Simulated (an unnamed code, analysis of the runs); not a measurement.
# From contact to tunnelling in a linear Be-F chain, part 3 of 5

Wanted: the passage from contact to tunnelling in a linear Be-F chain.

unnamed code; DFT PBE, plane waves, PAW; relaxation of a chain's period (the session's first sound run).

So far, conductance of the junction (G₀): step 4 (transmission, stretch of the bond -0.2 Å) 0.974.

## 5. Transmission between the leads, stretch of the bond 0.3 Å

Level of this step: DFT PBE, plane waves, PAW; transmission of a junction in a chain (unnamed code).

The bond is now opened by 0.3 Å, the other bonds kept.

The cell differs from the one that the last finished run ended in (c 24.500 → 25.000 Å).

input.yaml

```yaml
crystal:
  lattice:
    - [7.5, 0.0, 0.0]
    - [0.0, 7.5, 0.0]
    - [0.0, 0.0, 25.000442222]
  atoms:
    - { symbol: Be, position: [0.5, 0.5, 0.0] }
    - { symbol: F, position: [0.5, 0.5, 0.061750013] }
    - { symbol: Be, position: [0.5, 0.5, 0.123500027] }
    - { symbol: F, position: [0.5, 0.5, 0.18525004] }
    - { symbol: Be, position: [0.5, 0.5, 0.247000053] }
    - { symbol: F, position: [0.5, 0.5, 0.308750066] }
    - { symbol: Be, position: [0.5, 0.5, 0.37050008] }
    - { symbol: F, position: [0.5, 0.5, 0.432250093] }
    - { symbol: Be, position: [0.5, 0.5, 0.505999894] }
    - { symbol: F, position: [0.5, 0.5, 0.567749907] }
    - { symbol: Be, position: [0.5, 0.5, 0.62949992] }
    - { symbol: F, position: [0.5, 0.5, 0.691249934] }
    - { symbol: Be, position: [0.5, 0.5, 0.752999947] }
    - { symbol: F, position: [0.5, 0.5, 0.81474996] }
    - { symbol: Be, position: [0.5, 0.5, 0.876499973] }
    - { symbol: F, position: [0.5, 0.5, 0.938249987] }
kpoints:
  mp_grid: { grid: [1, 1, 5] }
scf:
  occupations: { method: fermi_dirac, width: 0.05 }
hamiltonian:
  xc: pbe
output:
  transmission:
    e_range: [-2, 2]
    de: 0.035
    kmesh: [1, 1]
    reduced_basis: true
    leads: [[14, 0]]
  dos: { projected: true, e_range: [-4, 3] }
  write_potential: true
  write_density: true
  volumetric_format: npy
```

On the command line:

```bash
> dft run input.yaml --threads 4 --pin off --max-ram 8192MiB --backend cpu --events-out ev --progress --plain --runs-dir out
```

Numbers of over 12 decimals in the logs are rounded to 6 here.

Output:

```text
[...]
Crystal: 16 atoms, lattice volume = 1406.275 Å³
Basis set: ecut = 420 eV, 27555 PW (Γ)
Bands: 52, of which v1, the nominal top of the filled ones, is band 36 counted from 1 (35 counted from 0)
Symmetry: 8 space group operations
[...]
k-points: 3 of 5 (time reversal used)
[...]
SCF iter   1: F=—  HF=-7200.520059 eV  |F-HF|=—  |Δ(HF+E_count)|=         —  Δρ=7.67e-3  dr2=1.27e0  ethr=1.77e-3  ⟨swp⟩=25.7  Hψ=1439  notcnv=0  defer=4
[...]
SCF iter   8: F=-7200.218841 eV  HF=-7200.218841 eV  |F-HF|=6.16e-9  |Δ(HF+E_count)|=   1.93e-7  Δρ=9.89e-7  dr2=2.06e-8  ethr=1.39e-10  ⟨swp⟩=34.3  Hψ=1217  notcnv=0
SCF 1 converged in 8 iterations: F = -7200.218841 eV  dr2 = 2.06e-8
[...]
transmission: 31 of 186 steps passed
transmission: 62 of 186 steps passed
[...]
transmission: 186 of 186 steps passed
[...]
SCF converged after 8 iterations
Free energy (F): -7200.218841 eV
[...]
Internal energy: -7200.188645 eV  (E = F + TS)
E sigma→0 (E₀):  -7200.203743 eV
Entropy (-TS):   -0.030196 eV (-1.887 meV/atom)
Fermi energy:    -1.932873 eV
[...]
--- Band table (eV) ---
  k-point 0: bands = [... 32 lower, -3.0213, -2.7628, -2.7167, -1.9820, -1.8858, -0.8174, -0.6539, -0.4634, ... 12 higher]
  k-point 1: bands = [... 32 lower, -3.0105, -2.8407, -2.6179, -2.1350, -1.7180, -0.9965, -0.4790, -0.4619, ... 12 higher]
  k-point 2: bands = [... 32 lower, -2.9801, -2.9142, -2.4839, -2.3061, -1.5079, -1.2234, -0.4591, -0.4591, ... 12 higher]
--- Transmission ---
  basis      : 497 plane waves across, 31 finite elements along
  points     : 1, standing for a mesh of 1 x 1
[...]
crystal 0  : F1Be1, at the sites [14, 0], period 3.0876 Å, over 24.70 Å; its Hamiltonian steps by up to 63.6 meV: too much for a lead, lay more layers or, if its atoms are ordered, name the step of that order
[...]
filled         : 4.1 meV under the level at which it is neutral
    channels       : 1.000000e0 a spin
[...]
junction   : crystal 0 to crystal 0, 0.29 to 22.21 Å
    transmission   : 9.171245e-1 a spin
[...]
conductance    : 1.2622e14 S/m² at 300 K (1.2621e14 on every other energy)
[...]
resistance     : 6.6307e-4 Ω µm² beyond half of each lead's own
```

Run time: 31 s. Hardware: 4 threads of Arm Neoverse V1, shared host; peak memory 1.4 GiB.

This step gave:

```yaml
energy_at_zero_smearing: -7200.2037 eV
transmission_at_the_energy_nearest_the_fermi_level_one_spin: 0.9171
step_of_the_lead_s_hamiltonian: 63.6 meV
conductance_of_the_junction: 0.9163 G₀
```

Transmission, one spin against energy, zero at the Fermi level:

energy (eV), transmission, one spin and a bar:
```
   -2.000       0.00 
   -1.790       0.00 
   -1.615       0.00 
   -1.405       0.00 
   -1.195       0.00 
   -0.985       0.90 ##################
   -0.810       0.93 ###################
   -0.600       0.91 ##################
   -0.390       0.92 ###################
   -0.215       0.92 ###################
   -0.005       0.92 ###################
    0.205       0.89 ##################
    0.415       0.86 ##################
    0.590       0.84 #################
    0.800       0.83 #################
    1.010       0.84 #################
    1.185       0.85 #################
    1.395       0.86 #################
    1.605       1.14 #######################
    1.710       1.48 ##############################
    1.815       0.83 #################
```

Projected DOS an atom over height of the atomic layer and energy from the Fermi level. Layers: Be F Be F Be F Be F Be F Be F Be F Be F (hydrogen named only where alone); broadened by a Gaussian of 0.15 eV, since few k-points sample the long cell.

Ten even steps from '_' (0.00 states/eV) to '@' (1.30 states/eV), each cell a mean:
```
..__..__::__--__..__::__--__--__
::__::__..__::__::__::__::__..__
==__--__..__--__::__==__::__..__
::__::__..__::__..__::__::__..__
..__--__::__::__--__--__..__--__
::__--__::__--__::__--__::__--__
==__::__==__::__==__::__--__::__
==__::__==__--__==__--__==__--__
--__==__++__==__**__--__==__++__
##__%%__##__++__@@__##__**__##__
**__**__==__--__**__++__++__**__
________________________________
________________________________
________________________________
________________________________
________________________________
________________________________
________________________________
________________________________
________________________________
________________________________
________________________________
```
Columns: height of the atomic layer (Å) from 0 to 23.5 (not evenly spaced); rows upwards: energy from the Fermi level (eV) from -3.98 to 1.47.

The conductance is 0.916 G₀, with 1 channel a spin open in the lead. The conductance is 0.94 times that of the last run that gave one. The lead's Hamiltonian steps by 63.6 meV, which the program calls too much for a lead.

## 6. Landauer integrals

This step: Landauer integrals over the computed T(E), interpolated linearly between its energies (analysis of the runs above).

Conductance and thermopower are moments of T(E) over the thermal window; sliding the window along E stands for a gate that leaves T(E) rigid.

Numbers from this step:

```
conductance at 300 K, interpolated from T(E) : 0.9163 G₀
thermopower at 300 K                         : 0.6301 μV/K
Lorenz number over L0                        : 0.9979
```

T(E) held rigid; rough near sharp steps of T(E). The conductance at 300 K by shift of the leads' level:

shift of the leads' level (eV), log10 conductance at 300 K (G₀) and a bar from the least value:
```
    -1.20       -1.7 
    -1.10       -0.4 ######################
    -1.05       -0.2 ##########################
    -0.95        0.0 ############################
    -0.90        0.0 #############################
    -0.80        0.0 #############################
    -0.75        0.0 #############################
    -0.65        0.0 ############################
    -0.60        0.0 ############################
    -0.50        0.0 ############################
    -0.45        0.0 ############################
    -0.35        0.0 ############################
    -0.30        0.0 ############################
    -0.20        0.0 #############################
    -0.10        0.0 ############################
    -0.05        0.0 ############################
     0.05        0.0 ############################
     0.10        0.0 ############################
     0.20        0.0 ############################
     0.25       -0.1 ############################
     0.35       -0.1 ############################
     0.40       -0.1 ############################
     0.50       -0.1 ############################
     0.55       -0.1 ############################
     0.65       -0.1 ############################
     0.75       -0.1 ############################
     0.80       -0.1 ############################
     0.90       -0.1 ############################
     0.95       -0.1 ############################
     1.05       -0.1 ############################
     1.10       -0.1 ############################
     1.20       -0.1 ############################
     1.25       -0.1 ############################
     1.35       -0.1 ############################
     1.40       -0.1 ############################
     1.50        0.0 #############################
     1.55        0.0 #############################
     1.65        0.1 ##############################
```

T(E) held rigid; rough near sharp steps of T(E). Table of thermopower at 300 K by shift of the leads' level:

shift of the leads' level (eV), thermopower at 300 K (μV/K) and a bar from the least value:
```
    -1.20       -397 
    -1.10       -118 #####################
    -1.05        -49 ##########################
    -0.95         -7 #############################
    -0.90         -2 ##############################
    -0.80          1 ##############################
    -0.75          1 ##############################
    -0.65          1 ##############################
    -0.60          0 ##############################
    -0.50          0 ##############################
    -0.45          0 ##############################
    -0.35          0 ##############################
    -0.30          0 ##############################
    -0.20          0 ##############################
    -0.10          0 ##############################
    -0.05          0 ##############################
     0.05          1 ##############################
     0.10          1 ##############################
     0.20          1 ##############################
     0.25          1 ##############################
     0.35          1 ##############################
     0.40          1 ##############################
     0.50          1 ##############################
     0.55          1 ##############################
     0.65          1 ##############################
     0.75          0 ##############################
     0.80          0 ##############################
     0.90          0 ##############################
     0.95          0 ##############################
     1.05          0 ##############################
     1.10          0 ##############################
     1.20          0 ##############################
     1.25          0 ##############################
     1.35         -1 ##############################
     1.40         -4 ##############################
     1.50        -10 #############################
     1.55        -10 #############################
     1.65         -3 ##############################
```

The two levels move by half the bias each and T(E) is held rigid. Table of current from the zero-bias T(E) by bias:

```
bias (V)  current from the zero-bias T(E) (μA)
   0.000                                     0
   0.100                                  7.10
   0.200                                  14.2
   0.300                                  21.3
   0.400                                  28.3
   0.500                                  35.3
   0.600                                  42.3
   0.700                                  49.3
   0.800                                  56.2
   0.900                                  63.1
   1.000                                  70.0
   1.100                                  76.8
   1.200                                  83.6
   1.300                                  90.4
   1.400                                  97.2
   1.500                                   104
   1.600                                   111
   1.700                                   118
   1.800                                   125
   1.900                                   131
   2.000                                   138
```

By hand, Mott's formula: S = −(π²k²T/3e) d ln T/dE, and π²k²T/3e = 7.33 μV/K × eV at 300 K. The computed T is 0.922 at -0.075 eV and 0.911 at +0.065 eV, so d ln T/dE ≈ -0.0846 per eV and S ≈ 0.620 μV/K, against 0.630 from the integrals.

The thermopower is 0.630 μV/K. The Lorenz ratio is 1.00, where the Wiedemann-Franz law gives 1. Moving the level by up to 0.1 eV either way gives 0.30 to 0.91 μV/K.

## 7. Transmission, stretch of the bond 0.7 Å

This step: DFT PBE, plane waves, PAW; transmission of a junction in a chain (unnamed code).

The bond is now opened by 0.7 Å, the other bonds kept.

The cell differs from the one that the last finished run ended in (c 25.000 → 25.400 Å).

input.yaml, the sections that differ from step 5:

```yaml
crystal:
  lattice:
    - [7.5, 0.0, 0.0]
    - [0.0, 7.5, 0.0]
    - [0.0, 0.0, 25.400442222]
  atoms:
    - { symbol: Be, position: [0.5, 0.5, 0.0] }
    - { symbol: F, position: [0.5, 0.5, 0.060777589] }
    - { symbol: Be, position: [0.5, 0.5, 0.121555178] }
    - { symbol: F, position: [0.5, 0.5, 0.182332767] }
    - { symbol: Be, position: [0.5, 0.5, 0.243110356] }
    - { symbol: F, position: [0.5, 0.5, 0.303887945] }
    - { symbol: Be, position: [0.5, 0.5, 0.364665534] }
    - { symbol: F, position: [0.5, 0.5, 0.425443123] }
    - { symbol: Be, position: [0.5, 0.5, 0.513779288] }
    - { symbol: F, position: [0.5, 0.5, 0.574556877] }
    - { symbol: Be, position: [0.5, 0.5, 0.635334466] }
    - { symbol: F, position: [0.5, 0.5, 0.696112055] }
    - { symbol: Be, position: [0.5, 0.5, 0.756889644] }
    - { symbol: F, position: [0.5, 0.5, 0.817667233] }
    - { symbol: Be, position: [0.5, 0.5, 0.878444822] }
    - { symbol: F, position: [0.5, 0.5, 0.939222411] }
# kpoints, scf, hamiltonian, output: as in step 5
```

Output:

```text
[...]
Crystal: 16 atoms, lattice volume = 1428.775 Å³
Basis set: ecut = 420 eV, 27949 PW (Γ)
Bands: 52, of which v1, the nominal top of the filled ones, is band 36 counted from 1 (35 counted from 0)
Symmetry: 8 space group operations
[...]
k-points: 3 of 5 (time reversal used)
[...]
basis      : 497 plane waves across, 32 finite elements along
  points     : 1, standing for a mesh of 1 x 1
[...]
filled         : 17.4 meV over the level at which it is neutral
    channels       : 1.000000e0 a spin
[...]
junction   : crystal 0 to crystal 0, -0.29 to 22.02 Å
    transmission   : 6.325453e-1 a spin
[...]
conductance    : 8.6822e13 S/m² at 300 K (8.6792e13 on every other energy)
[...]
resistance     : 4.2581e-3 Ω µm² beyond half of each lead's own
[key lines of the parts left out:]
SCF converged after 8 iterations
Free energy (F): -7200.192682 eV
Fermi energy:    -2.009784 eV
```

Run time: 31 s. Hardware: 4 threads; peak memory 1.4 GiB.

The conductance is 0.630 G₀, with 1 channel a spin open in the lead. The conductance is 0.69 times that of the last run that gave one. The lead's Hamiltonian steps by 130.0 meV, which the program calls too much for a lead. The largest term of the program's error estimate is 10 %.

## 8. Transmission between the leads, stretch of the bond 1.2 Å

The bond is now opened by 1.2 Å, the other bonds kept.

The cell differs from the one that the last finished run ended in (c 25.400 → 25.900 Å).

input.yaml, the sections that differ from step 7:

```yaml
crystal:
  lattice:
    - [7.5, 0.0, 0.0]
    - [0.0, 7.5, 0.0]
    - [0.0, 0.0, 25.900442222]
  atoms:
    - { symbol: Be, position: [0.5, 0.5, 0.0] }
    - { symbol: F, position: [0.5, 0.5, 0.059604297] }
    - { symbol: Be, position: [0.5, 0.5, 0.119208593] }
    - { symbol: F, position: [0.5, 0.5, 0.17881289] }
    - { symbol: Be, position: [0.5, 0.5, 0.238417186] }
    - { symbol: F, position: [0.5, 0.5, 0.298021483] }
    - { symbol: Be, position: [0.5, 0.5, 0.357625779] }
    - { symbol: F, position: [0.5, 0.5, 0.417230076] }
    - { symbol: Be, position: [0.5, 0.5, 0.523165628] }
    - { symbol: F, position: [0.5, 0.5, 0.582769924] }
    - { symbol: Be, position: [0.5, 0.5, 0.642374221] }
    - { symbol: F, position: [0.5, 0.5, 0.701978517] }
    - { symbol: Be, position: [0.5, 0.5, 0.761582814] }
    - { symbol: F, position: [0.5, 0.5, 0.82118711] }
    - { symbol: Be, position: [0.5, 0.5, 0.880791407] }
    - { symbol: F, position: [0.5, 0.5, 0.940395703] }
# kpoints, scf, hamiltonian, output: as in step 7
```

Output:

```text
[...]
Crystal: 16 atoms, lattice volume = 1456.900 Å³
Basis set: ecut = 420 eV, 28447 PW (Γ)
Bands: 52, of which v1, the nominal top of the filled ones, is band 36 counted from 1 (35 counted from 0)
Symmetry: 8 space group operations
[...]
k-points: 3 of 5 (time reversal used)
[...]
basis      : 497 plane waves across, 33 finite elements along
  points     : 1, standing for a mesh of 1 x 1
[...]
filled         : 24.0 meV over the level at which it is neutral
    channels       : 1.000000e0 a spin
[...]
junction   : crystal 0 to crystal 0, -0.29 to 22.52 Å
    transmission   : 3.219248e-1 a spin
[...]
conductance    : 4.4081e13 S/m² at 300 K (4.4053e13 on every other energy)
[...]
resistance     : 1.5426e-2 Ω µm² beyond half of each lead's own
[key lines of the parts left out:]
SCF converged after 10 iterations
Free energy (F): -7200.263230 eV
Fermi energy:    -2.090138 eV
```

Elapsed: 31 s, on 4 threads; peak memory 1.4 GiB; 1.9 min of CPU time.

The conductance is 0.320 G₀, with 1 channel a spin open in the lead. The conductance is 0.51 times that of the last run that gave one. The lead's Hamiltonian steps by 160.6 meV, which the program calls too much for a lead. The largest term of the program's error estimate is 25 %.

## 9. The open system, stretch of the bond 1.8 Å

The bond is now opened by 1.8 Å, the other bonds kept.

The cell differs from the one that the last finished run ended in (c 25.900 → 26.500 Å).

input.yaml

```yaml
crystal:
  lattice:
    - [7.5, 0.0, 0.0]
    - [0.0, 7.5, 0.0]
    - [0.0, 0.0, 26.500442222]
  atoms:
    - { symbol: Be, position: [0.5, 0.5, 0.0] }
    - { symbol: F, position: [0.5, 0.5, 0.058254788] }
    - { symbol: Be, position: [0.5, 0.5, 0.116509576] }
    - { symbol: F, position: [0.5, 0.5, 0.174764363] }
    - { symbol: Be, position: [0.5, 0.5, 0.233019151] }
    - { symbol: F, position: [0.5, 0.5, 0.291273939] }
    - { symbol: Be, position: [0.5, 0.5, 0.349528727] }
    - { symbol: F, position: [0.5, 0.5, 0.407783515] }
    - { symbol: Be, position: [0.5, 0.5, 0.533961697] }
    - { symbol: F, position: [0.5, 0.5, 0.592216485] }
    - { symbol: Be, position: [0.5, 0.5, 0.650471273] }
    - { symbol: F, position: [0.5, 0.5, 0.708726061] }
    - { symbol: Be, position: [0.5, 0.5, 0.766980849] }
    - { symbol: F, position: [0.5, 0.5, 0.825235637] }
    - { symbol: Be, position: [0.5, 0.5, 0.883490424] }
    - { symbol: F, position: [0.5, 0.5, 0.941745212] }
kpoints:
  mp_grid: { grid: [1, 1, 5] }
scf:
  occupations: { method: fermi_dirac, width: 0.05 }
hamiltonian:
  xc: pbe
output:
  transmission:
    e_range: [-2, 2]
    de: 0.035
    kmesh: [1, 1]
    reduced_basis: true
    leads: [[14, 0]]
  dos: { projected: true, e_range: [-4, 3] }
  write_potential: true
  write_density: true
  volumetric_format: npy
  elf: true
```

Output:

```text
[...]
Crystal: 16 atoms, lattice volume = 1490.650 Å³
Basis set: ecut = 420 eV, 29177 PW (Γ)
Bands: 52, of which v1, the nominal top of the filled ones, is band 36 counted from 1 (35 counted from 0)
Symmetry: 8 space group operations
[...]
k-points: 3 of 5 (time reversal used)
[...]
basis      : 497 plane waves across, 33 finite elements along
  points     : 1, standing for a mesh of 1 x 1
[...]
filled         : 27.5 meV over the level at which it is neutral
    channels       : 1.000000e0 a spin
[...]
junction   : crystal 0 to crystal 0, -0.29 to 23.12 Å
    transmission   : 1.213216e-1 a spin
[...]
conductance    : 1.6594e13 S/m² at 300 K (1.6582e13 on every other energy)
[...]
resistance     : 5.3002e-2 Ω µm² beyond half of each lead's own
[key lines of the parts left out:]
SCF converged after 11 iterations
Free energy (F): -7200.294390 eV
Fermi energy:    -2.162883 eV
```

The job ended after 31 s (4 threads; peak memory 1.4 GiB; 1.9 min of CPU time).

The conductance is 0.120 G₀, with 1 channel a spin open in the lead. The conductance is 0.38 times that of the last run that gave one. The lead's Hamiltonian steps by 173.0 meV, which the program calls too much for a lead. The largest term of the program's error estimate is 34 %.

(Continued in part 4 of 5.)

[Logs are printed without paths, hosts, clocks, repeated set-up lines and the standing remarks that a program may print on its own settings, such as how far it seeks lower states.]

[Hosts, paths, dates, database ids (printed as entryN), source tags and the programs' standing remarks are cut or masked in the printed files.]
